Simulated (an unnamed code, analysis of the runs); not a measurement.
# trans-(CH=CH)1 chain with amine ends, between Au electrodes: current against bias, fitted and tested on a withheld row

System: trans-(CH=CH)1 chain with amine ends, between Au electrodes, 74 Au, 2 N, 2 C and 6 H in the cell. Electrodes: Au; the apex atoms were set 6.520 Å apart; the free molecule is N/C=C/N. Cell as run: a = 8.825, b = 8.825, c = 27.799 Å, angles 90.0, 90.0, 60.0°, 84 atoms.

Method: DFT PBE, plane waves, PAW; relaxation of a junction, electrodes held but for their tips; Landauer integrals over the computed T(E), interpolated linearly between its energies (unnamed code). The program's warnings: lead step over 25 meV and xc potential rough in thin density. Semilocal functionals put a molecule's frontier levels too near the Fermi level, so conductances off resonance usually come out too high. The mesh of 4 × 4 points across the current is coarse: where the lead's channel count steps, T(E) can show bumps that belong to the mesh. The free region is short: held atoms still bear up to 0.6 eV/Å after a relaxation. Spin-orbit coupling is left out, which matters for the bands of heavy atoms.

Current from the zero-bias T(E). The two levels move by half the bias each and T(E) is held rigid.

The table, with one value held back:

| bias (V) | current (μA) |
| --- | --- |
| 0 | 0.000 |
| 0.1 | ? |
| 0.2 | 0.651 |
| 0.3 | 0.992 |
| 0.4 | 1.354 |
| 0.5 | 1.720 |
| 0.6 | 2.051 |
| 0.7 | 2.359 |
| 0.8 | 2.676 |

Q: Choose a law, fit it, and give the withheld current (bias = 0.1 V).

**Law.** With a transmission fixed at zero bias and a window split evenly, the current is odd in the bias: the first term is the conductance and the next ones follow the change of the transmission across the window. In symbols, I = c1 V + c3 V³ + c5 V⁵, with current in μA.

**Fit.** Least squares on 7 rows gives c1 = 3.28124, c3 = 0.7385 and c5 = -1.02148.

| bias (V) | computed | fit | computed − fit |
| --- | --- | --- | --- |
| 0.2 | 0.651 | 0.6618 | -0.0108 |
| 0.3 | 0.992 | 1.0018 | -0.0098 |
| 0.4 | 1.354 | 1.3493 | 0.0047 |
| 0.5 | 1.720 | 1.7010 | 0.0190 |
| 0.6 | 2.051 | 2.0488 | 0.0022 |
| 0.7 | 2.359 | 2.3785 | -0.0195 |
| 0.8 | 2.676 | 2.6684 | 0.0076 |

In this fit the linear term is a conductance of 0.0423 G₀ (G₀ = 77.48 μS).

**Prediction.** At bias = 0.1 V the law predicts 0.3289 μA. The computed value is 0.323 μA, 0.0059 below the prediction. The row lies between zero, where the law vanishes, and the first fitted row, so this is an interpolation. The miss is smaller than the rms residual of the fit, 0.0122.

Cost of the run (unnamed code, SCF, transmission and DOS, PBE, H3Au37CN, 84 atoms, k-mesh 4×4×1, cutoff 420 eV): 8.3 min of wall time on 1 × NVIDIA GB200 (shared by up to 2 runs) with 16 threads of Arm Neoverse V2, shared host.

[Hosts, paths, dates, database ids (printed as entryN), source tags and the programs' standing remarks are cut or masked in the printed files.]
